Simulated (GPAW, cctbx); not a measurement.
## Reading charge transfer from structure factors

Cr3GaN, Pm-3m (no. 221), a = 3.8360 Å, b = 3.8360 Å, c = 3.8360 Å, α = 90.00°, β = 90.00°, γ = 90.00°.

| atom | mult. | x | y | z |
| --- | --- | --- | --- | --- |
| Ga1 | 1 | 0 | 0 | 0 |
| Cr1 | 3 | 0 | 1/2 | 1/2 |
| N1 | 1 | 1/2 | 1/2 | 1/2 |

The structure was built from the perovskite structure type, with a starting volume within about 10 % of a database entry's, and then relaxed; it need not be the stable form.

Absolute values of the static structure factors of the conventional cell from DFT (PBE, GPAW) against free spherical atoms, in electrons:

```csv
hkl,d (Å),free atoms,crystal
010,3.836,1.23,1.12
011,2.712,11.58,11.94
111,2.215,71.64,70.61
020,1.918,74.82,74.27
021,1.716,3.18,3.26
121,1.566,9.41,9.59
022,1.356,60.83,60.67
122,1.279,3.55,3.61
030,1.279,3.55,3.54
031,1.213,8.20,8.22
```

**Question.** Which way does charge move, and which reflections show it best?

Project each element's phase sum on the total phase. |F| rises if density moves to atoms that scatter in phase and falls if it moves to atoms that scatter against it; the rule is for low angles, since changes of shape take over beyond. Where all elements are in phase the terms compete, and the compactness of the donor's and the acceptor's density matters too.

| hkl | Ga in phase | Cr in phase | N in phase | change (e) | (%) |
| --- | --- | --- | --- | --- | --- |
| 010 | +1.0 | -1.0 | -1.0 | -0.11 | -9.2 |
| 011 | +1.0 | -1.0 | +1.0 | +0.35 | +3.1 |
| 111 | +1.0 | +3.0 | -1.0 | -1.03 | -1.4 |
| 020 | +1.0 | +3.0 | +1.0 | -0.55 | -0.7 |
| 021 | +1.0 | -1.0 | -1.0 | +0.08 | +2.5 |
| 121 | +1.0 | -1.0 | +1.0 | +0.18 | +1.9 |
| 022 | +1.0 | +3.0 | +1.0 | -0.16 | -0.3 |
| 122 | +1.0 | -1.0 | -1.0 | +0.06 | +1.7 |

Low-angle reflections that set elements apart and change by more than 0.05 e: 010, 011, 111 and 021. The signs fit a gain of density on Ga and N and a loss on Cr, apart from 021. The best witness is 010, -9.2 %, where N enters with -1.0. The real-space density agrees: Voronoi charges Ga -0.03, Cr +0.19, N -0.54 e. The shortest bond, Cr–N, has Δρ = +0.04 e/Å³ at its midpoint, low for a shared bond; with the charge transfer this is a polar contact. Limits: no Hubbard U on Cr.

Run times and hardware (Cr3GaN), on shared hosts:

| program | run | level | atoms | k-mesh | cutoff | hardware | wall time |
| --- | --- | --- | --- | --- | --- | --- | --- |
| GPAW | relaxation | PBE, spin-polarised | 5 | 5×5×5 | 900 eV | 4 MPI ranks of Arm Neoverse V1 | 27 s |
| GPAW | SCF and density | PBE, spin-polarised | 5 | 6×6×6 | 550 eV | 4 MPI ranks of Arm Neoverse V1 | 25 s |
| cctbx | structure factors | – | – | – | – | 1 thread of Arm Neoverse V1 | 0.3 s |

Each time is that of one step. Some steps read the files of earlier runs, which need not all be listed here.

[Outputs are excerpts: Python notices, other lines and further rows are left out; steps that failed or that the build refused (PBEsol, TPSS) are not shown.]

[Logs are printed without paths, hosts, clocks, repeated set-up lines and the standing remarks that a program may print on its own settings, such as how far it seeks lower states.]
